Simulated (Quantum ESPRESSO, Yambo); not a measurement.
# WSeS (2H monolayer (Janus)): Bethe-Salpeter spectra with Yambo, part 3 of 3

Wanted: excitons and ε₂ of WSeS (2H monolayer (Janus)), with cost.

Quantum ESPRESSO 7.5 and Yambo 5.3.0; PBE and many-body steps on it, plane waves. Known limits of the many-body steps: not at the basis limit; exchange with frozen shells missing; no spin-orbit coupling; bindings not settled in the k mesh.

So far. Step 10 (Finite momentum (q 3)): The lowest state lies at 2.424 eV.

## 12. Kernel block larger than the screening

Level of this step: Bethe-Salpeter equation on PBE with a scissors shift, plane waves, norm-conserving pseudopotentials (Yambo).

bse9.in reads:

```
optics
bss
bse
em1s
dipoles
rim_cut
rim_w
RandQpts= 3000000
RandGvec= 100 RL
CUTGeo= "slab z"
RandGvecW= 9 RL
Chimod= "HARTREE"
BSKmod= "SEX"
BSEmod= "resonant"
BSSmod= "d"
BSENGexx= 30 Ry
BSENGBlk= 30 Ry
% BSEQptR
 1 | 1 |
%
% BSEBands
 16 | 22 |
%
% BEnRange
 0 | 6 | eV
%
% BDmRange
 0.1 | 0.1 | eV
%
BEnSteps= 121
% BLongDir
 1 | 0 | 0 |
%
% BndsRnXs
 1 | 50 |
%
NGsBlkXs= 6 Ry
% LongDrXs
 1 | 1 | 0 |
%
% KfnQP_E
 1.083 | 1.0 | 1.0 |
%
WRbsWF
```

Run with:

```console
$ OMP_NUM_THREADS=1 mpirun -n 4 yambo -F bse9.in -J bse9,bse2_W -C bse9 > bse9.log
```

Output:

```text
 Yambo, version 5.3.0

 [02] CORE Variables Setup
 =========================

  [... cell, symmetries and grids as in the set-up ...]

  [02.05] Energies & Occupations
  ==============================

  [X] === General ===
  [X] Electronic Temperature                        :  0.000000  0.000000 [eV K]
  [X] Bosonic    Temperature                        :  0.000000  0.000000 [eV K]
  [X] Finite Temperature mode                       : no
  [X] El. density                                   :  0.24556E+24 [cm-3]
  [X] Fermi Level                                   :  1.401329 [eV]

  [X] === Gaps and Widths ===
  [X] Conduction Band Min                           :  1.694716 [eV]
  [X] Valence Band Max                              :  0.000000 [eV]
  [X] Filled Bands                                  :  18
  [X] Empty Bands                                   :   19   86
  [X] Direct Gap                                    :  1.694716 [eV]
  [X] Direct Gap localized at k                     :  12
  [X] Indirect Gap                                  :  1.694716 [eV]
  [X] Indirect Gap between kpts                     :  12  12
  [X] Last valence band width                       :  1.114604 [eV]
  [X] 1st conduction band width                     :  1.200854 [eV]

 [03] Transferred momenta grid and indexing
 ==========================================

 IBZ Q-points                                      :  12
 BZ  Q-points                                      :   81

 K/Q-points units:
 rlu = crystal or reduced units; cc = cartesian coordinates; iku = interal k-units

 Q [ 1]         [rlu]:  0.000000  0.000000  0.000000
 Q [ 2]         [rlu]:  0.16272E-16  0.11111       0.0000
 Q [ 3]         [rlu]:  0.32544E-16  0.22222       0.0000
[...]
Eqp @ K [ 3]
[...]
Eqp @ K [ 8]
[...]
Eqp @ K [ 9]
[...]
[... 5 further rows ...]
   10.15854  10.99550  11.47629  11.96679  12.15772  12.17960  12.55526  12.90235
   13.06366  13.48481  13.60440  14.01069  14.42568  14.81142  15.10610  15.12478

 [07] Dipoles
 ============

  [07.01] Setup: observables and procedures
  =========================================

  [WARNING] [r,Vnl^pseudo] included in position and velocity dipoles.

  [WARNING] In case H contains other non local terms, these are neglected

 [08] Static Dielectric Matrix
 =============================

 [09] Bethe Salpeter Equation driver
 ===================================

 [WARNING] Coulomb cutoff at q=0. Default/Suggested Lkind= bar

  [09.01] Bethe Salpeter Equation @q1
  ===================================

   [09.01.01] Transition pre-analysis @q1
   ======================================

   [09.01.02] Transition Groups build-up @q1
   =========================================

   [BSK] Transition groups (total):  24
   [BSK] Size (resonant):   972
   [BSK]         (total):   972
   [BSK] N. of matrices :  1

   [09.01.03] Loading Dipoles @q1
   ==============================

   [RD./bse2_W//ndb.dipoles]-------------------------------------------------------
    Brillouin Zone Q/K grids (IBZ/BZ)                :   12   81   12   81
    RL vectors                                       :  14311 [WF]
    Electronic Temperature                           :  0.000000 [K]
    Bosonic    Temperature                           :  0.000000 [K]
    DIP band range                                   :    1   50
    DIP band range limits                            :  18  19
    DIP e/h energy range                             : -1.000000 -1.000000 [eV]
    RL vectors in the sum                            :  14311
    [r,Vnl] included                                 : yes
    Bands ordered                                    : yes
    Direct v evaluation                              : no

[ERROR] STOP signal received while in[09.01.05.02] Screened interaction header I/O
[ERROR] Using screening with less G than Weh interaction
```

The run stopped with an error.

The program's words: [ERROR] STOP signal received while in[09.01.05.02] Screened interaction header I/O [ERROR] Using screening with less G than Weh interaction

The fault put into this input: kernel block larger than the screening.

## 13. Empty states on the mesh, 12×12×1 mesh, 35 bands

This step: Quantum ESPRESSO 7.5; DFT, PBE, plane waves, norm-conserving pseudopotentials.

pw.in reads:

```
&control
  calculation = 'nscf'
  prefix = 'x'
  outdir = 'o'
  pseudo_dir = 'pseudo'
/
&system
  ibrav = 0
  nat = 3
  ntyp = 3
  ecutwfc = 78.0
  nbnd = 35
  force_symmorphic = .true.
/
&electrons
  conv_thr = 1e-9
  electron_maxstep = 80
  diago_full_acc = .true.
  diago_thr_init = 5e-6
/
ATOMIC_SPECIES
  W 183.84 W.upf
  S 32.06 S.upf
  Se 78.971 Se.upf
CELL_PARAMETERS angstrom
  3.2527246284 -0.0000000001 0.0000000000
  -1.6263623141 2.8169421597 0.0000000000
  0.0000000000 0.0000000000 16.0000000000
ATOMIC_POSITIONS crystal
  W 0.3333333333 0.6666666667 0.5036868736
  S 0.6666666667 0.3333333333 0.5997423433
  Se 0.6666666667 0.3333333333 0.3965707831
K_POINTS automatic
  12 12 1 0 0 0
```

Run with:

```console
$ OMP_NUM_THREADS=1 mpirun -n 4 pw.x -nk 4 -in pw.in > pw.out
```

Output:

```text
[banner, memory and clock lines left out]
Program PWSCF v.7.5 starts

     Atomic positions and unit cell read from directory:
     o/x.save/

     Message from routine setup:
     using ibrav=0 with symmetry is DISCOURAGED, use correct ibrav instead

     G-vector sticks info

     bravais-lattice index     =            0
     lattice parameter (alat)  =       6.1468  a.u.
     unit-cell volume          =     989.3314 (a.u.)^3
     number of atoms/cell      =            3
     number of atomic types    =            3
     number of electrons       =        36.00
[...]
14.2676  14.2676  14.7436

          k = 0.0000 0.0962 0.0000 ( 11519 PWs)   bands (ev):

[...]
13.8753  14.2955  14.8236

          k = 0.0000 0.1925 0.0000 ( 11549 PWs)   bands (ev):

[...]
-0.0080   1.0565   3.5872   4.1133   4.1452   4.9607   6.6444   7.2838
     7.9441   8.9204  10.3276  10.5025  11.1683  12.2302  12.5386  13.1216
    13.8176  14.4766  14.7117

          k = 0.0000 0.2887 0.0000 ( 11519 PWs)   bands (ev):

     [... further k-points ...]

     highest occupied, lowest unoccupied level (ev):     1.4013    3.0960

     XML data file, pseudopotentials, collected wavefunctions
```

Elapsed: 16 s, on 4 MPI ranks; peak memory 0.43 GiB; 63 s of CPU time.

Numbers from this step:

- gap: 1.695 eV
- k of the valence top: 0.3333, 0.3333, 0
- k of the conduction bottom: 0.3333, 0.3333, 0
- least direct gap: 1.695 eV
- k points computed: 19
- lowest point of the top converged band, above the valence top: 12.52 eV

On this mesh the gap is 1.695 eV.

## 14. Conversion and set-up

This step: Yambo 5.3.0; conversion and set-up on PBE, plane waves, norm-conserving pseudopotentials.

Run with:

```console
$ (cd o/x.save; p2y > p2y.log; mv SAVE ../..); yambo > setup.log
```

Output:

```text
 Yambo, version 5.3.0

 [02] CORE Variables Setup
 =========================

  [02.01] Unit cells
  ==================

  Cell kind             :  HCP
  Atoms in the cell     :  W  S  Se
  number of W  atoms    :  1
  number of S  atoms    :  1
  number of Se atoms    :  1

  List of atomic masses
  Mass of W     :  183.8400
  Mass of S     :  32.06000
  Mass of Se    :  78.97100

  List of atomic coordinates    : [cc]
  W1       : -0.18136E-09   3.5488       15.229      order 1
  S1       :   3.07338   1.77442  18.13358  order 2
[...]
rlu = crystal or reduced units; cc = cartesian coordinates; iku = interal k-units

 Q [ 1]         [rlu]:  0.000000  0.000000  0.000000
 Q [ 2]         [rlu]:  0.12204E-16  0.83333E-01   0.0000
 Q [ 3]         [rlu]:  0.24408E-16  0.16667       0.0000
[...]
Q [ 8]         [rlu]:  0.083333  0.083333  0.000000
 Q [ 9]         [rlu]:  0.083333  0.166667  0.000000
 Q [10]         [rlu]:  0.083333  0.250000  0.000000
     [... 7 further rows ...]
 Q [18]         [rlu]:  0.250000  0.333333  0.000000
 Q [19]         [rlu]:  0.333333  0.333333  0.000000

  [03.01] X indexes
  =================

   [03.01.01] Sigma indexes
   ========================

 [06] Game Over & Game summary
```

## 15. k mesh (12×12×1)

This step: Bethe-Salpeter equation on PBE with a scissors shift, plane waves, norm-conserving pseudopotentials.

bse10.in, as its differences from bse9.in of step 12:

```diff
@@ -14,5 +14,5 @@
 BSEmod= "resonant"
-BSSmod= "d"
+BSSmod= "h"
 BSENGexx= 30 Ry
-BSENGBlk= 30 Ry
+BSENGBlk= 4 Ry
 % BSEQptR
@@ -34,5 +34,5 @@
 % BndsRnXs
- 1 | 50 |
+ 1 | 35 |
 %
-NGsBlkXs= 6 Ry
+NGsBlkXs= 4 Ry
 % LongDrXs
@@ -43,2 +43,2 @@
 %
-WRbsWF
+BSHayTrs= -0.02
```

Run with:

```console
$ OMP_NUM_THREADS=1 mpirun -n 4 yambo -F bse10.in -J bse10 -C bse10 > bse10.log
```

Output:

```text
 Yambo, version 5.3.0

 [02] CORE Variables Setup
 =========================

  [... cell, symmetries and grids as in the set-up ...]

  [02.05] Energies & Occupations
  ==============================

  [X] === General ===
  [X] Electronic Temperature                        :  0.000000  0.000000 [eV K]
  [X] Bosonic    Temperature                        :  0.000000  0.000000 [eV K]
  [X] Finite Temperature mode                       : no
  [X] El. density                                   :  0.24556E+24 [cm-3]
[...]
[09.01.05.04] Screened interaction header I/O
    =============================================

    [09.01.05.05] Main kernel loop
    ==============================

    [09.01.05.06] Wave-Function Phases
    ==================================

    [BSE] WF phases found       :  87.09273 [o/o]

   [09.01.06] BSE solver(s) @q1
   ============================

   [09.01.07] Haydock Solver in the optics basis @q1 using the hermitian scheme
   ============================================================================

   Accuracy (requested)      : -0.020000 [o/o]
   Accuracy (reached)        :  0.017432 [o/o]
   Iterations                :   73

 [12] Game Over & Game summary
```

This step gave:

| Item | Value |
| --- | --- |
| transitions in the window | 1728 |
| direct gap of the transition levels | 2.778 eV |

The window of bands is narrower than in the first exciton run, so this row is not like for like with it.

## 16. The runs together

| run | mesh | transitions | broadening (eV) | direct gap (eV) | lowest state (eV) | binding (eV) | tallest peak (eV) | height |
| --- | --- | --- | --- | --- | --- | --- | --- | --- |
| excitons | 9×9×1 | 3402 | 0.1 | 2.778 | 2.098 | 0.680 | 2.85 | 33.6 |
| levels from G0W0 | 9×9×1 | 1296 | 0.1 | 2.778 | 2.098 | 0.680 | 2.85 | 29.3 |
| triplet (no exchange term) | 9×9×1 | 1296 | 0.1 | 2.778 | 2.071 | 0.707 | - | - |
| beyond Tamm-Dancoff | 9×9×1 | 1296 | 0.1 | 2.778 | 2.096 | 0.681 | 2.85 | 30.8 |
| finite momentum (q 2) | 9×9×1 | 972 | 0.1 | - | 2.411 | - | - | - |
| finite momentum (q 3) | 9×9×1 | 972 | 0.1 | - | 2.424 | - | 5.55 | 0.345 |
| RPA with local fields (no direct term) | 9×9×1 | 3402 | 0.1 | 2.778 | - | - | 4.15 | 24.3 |
| k mesh (12×12×1) | 12×12×1 | 1728 | 0.1 | 2.778 | - | - | 2.90 | 24.9 |

## 17. What came out

```
excitons                               : lowest state 2.098 eV (not settled in the k mesh)
levels from G0W0                       : lowest state 2.098 eV (not settled in the k mesh)
triplet (no exchange term)             : lowest state 2.071 eV (not settled in the k mesh)
beyond Tamm-Dancoff                    : lowest state 2.096 eV (not settled in the k mesh)
finite momentum (q 2)                  : lowest state 2.411 eV (not settled in the k mesh)
finite momentum (q 3)                  : lowest state 2.424 eV (not settled in the k mesh)
RPA with local fields (no direct term) : tallest peak 4.2 eV
k mesh (12×12×1)                       : tallest peak 2.9 eV
```

In words: On the 9×9×1 mesh the lowest exciton lies at 2.098 eV, 0.680 eV below the direct gap. Levels from G0W0, against «excitons (9×9×1)»: the lowest state stays within 0.01 eV (keys changed: BSEBands, BEnSteps, BEnRange, KfnQP_E and the band window). Triplet (no exchange term), against «excitons (9×9×1)»: the lowest state moves by −0.027 eV (keys changed: BSEBands, BSENGexx, BEnSteps, BEnRange and the band window). Triplets are dark. Beyond Tamm-Dancoff, against «excitons (9×9×1)»: the lowest state stays within 0.01 eV (keys changed: BSEBands, BSEmod, BEnSteps, BEnRange and the band window). Finite momentum (q 2), against «excitons (9×9×1)»: the lowest state moves by +0.313 eV (keys changed: BSEBands, BSEQptR, BEnSteps, BEnRange and the band window). Finite momentum (q 3), against «excitons (9×9×1)»: the lowest state moves by +0.327 eV (keys changed: BSEBands, BSEQptR, BEnSteps, BEnRange and the band window). RPA with local fields (no direct term), against «excitons (9×9×1)»: the tallest peak goes from 2.85 eV to 4.15 eV (keys changed: BSKmod, BSSmod and BSHayTrs). k mesh (12×12×1), against «excitons (9×9×1)»: the tallest peak goes from 2.85 eV to 2.90 eV (keys changed: BndsRnXs, NGsBlkXs, BSEBands, BSENGBlk, BSSmod, BEnSteps, BSHayTrs, BEnRange, the mesh and the band window). A rigid shift treats all transitions alike. In the G0W0 table the openings from the upper filled bands to the empty bands at the same k run from +0.46 to +2.08 eV (median +1.45), where the shift is +1.08 eV, so peaks stand off by such differences. Lines within a few meV of each other can be one level split by numerical noise, or distinct levels. Screening is static and electronic alone, and only transitions inside the band window count. The norm-conserving file of at least one element keeps a d shell over frozen s and p shells of the same row. Exchange with those shells is missing from the self-energy, an error of 0.3 to 0.9 eV in cases checked, whose sign depends on which edge lies on those atoms. The many-body steps are scalar-relativistic: spin-orbit coupling is not in them.

[Paths, hosts, dates, memory and timing lines, banners, echoed tables and standing remarks are left out of the program output.]

[Logs are printed without paths, hosts, clocks, repeated set-up lines and the standing remarks that a program may print on its own settings, such as how far it seeks lower states.]

[Runs of the session that timed out or met a known fault of the program may be left out.]

[Hosts, paths, dates, database ids (printed as entryN), source tags and the programs' standing remarks are cut or masked in the printed files.]
